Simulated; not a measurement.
# 1T-NiO2 monolayer: dipole of the cell against applied field, fitted and tested on a withheld row

System: 1T-NiO2 monolayer, 2 O and 1 Ni in the cell. Cell as run: a = 2.810, b = 2.810, c = 19.892 Å, angles 90.0, 90.0, 120.0°, 3 atoms. From the study “1T-NiO2 monolayer in a perpendicular field”.

Method: plane-wave DFT, PBE-D3(BJ), built-in PAW; response to a field along the normal, atoms held. The program's warnings: xc potential rough in thin density. Semilocal functionals give gaps that are too small, and excitons are not included. The main runs have no spin polarisation; a magnetic state could lie lower and would change these results.

Results; the value marked ? is withheld:

```tsv
applied field (V/Å)	dipole of the cell (e·Å)
-0.2	-0.02310
-0.1	-0.01155
0	0.00000
0.1	?
0.2	0.02311
0.35	0.04044
```

Q: Choose a law, fit it, and give the withheld dipole of the cell (applied field = 0.1 V/Å).

**Law.** In a weak field the induced dipole is proportional to the field, so the points should lie on a straight line whose intercept is the permanent dipole. In symbols, p = c0 + c1 F, with dipole of the cell in e·Å.

**Fit.** Least squares on 5 rows: the means are 0.05 for F and 0.00578 for the value; the sums about the means are Sxx = 0.2 and Sxy = 0.023106. So c1 = Sxy/Sxx = 0.11553 and c0 = 0.00578 − c1 × 0.05 = 3.5000e-6.

```tsv
applied field (V/Å)	computed	fit	computed − fit
-0.2	-0.02310	-0.023103	0.000003
-0.1	-0.01155	-0.011550	0.000000
0	0.00000	0.000003	-0.000003
0.2	0.02311	0.023110	0.000000
0.35	0.04044	0.040439	0.000001
```

The slope, 0.116 e Å²/V, is the response of the cell; times 14.40 eV Å it is a polarisability volume α of 1.66 Å³. Over the cell's area of 6.84 Å², 4πα/A = 3.06 Å, which in a slab model is d (1 − 1/ε).

**Prediction.** At applied field = 0.1 V/Å the law predicts 0.011557 e·Å. The computed value is 0.01155 e·Å, within one unit of its last digit of the prediction. The row lies between fitted rows, so this is an interpolation. The miss is of the size of the rounding of the printed values.

Measured cost of this study's runs, whether or not they are used above (PBE-D3(BJ), NiO2, 3 atoms, k-mesh 18×18×1, cutoff 420 eV), all on 2 threads of Arm Neoverse N1, shared host:

| run | runs | wall time |
| --- | --- | --- |
| SCF, bands and DOS | 2 | 33 to 36 s each |
| SCF and bands | 4 | 20 to 21 s each |

[Logs are printed without paths, hosts, clocks, repeated set-up lines and the standing remarks that a program may print on its own settings, such as how far it seeks lower states.]

[Hosts, paths, dates, database ids (printed as entryN), source tags and the programs' standing remarks are cut or masked in the printed files.]

[Maps of the electrostatic potential energy from the program leave out the sawtooth potential of an applied field or a dipole correction, so their vacuum need not be flat; planar profiles and work functions include it.]
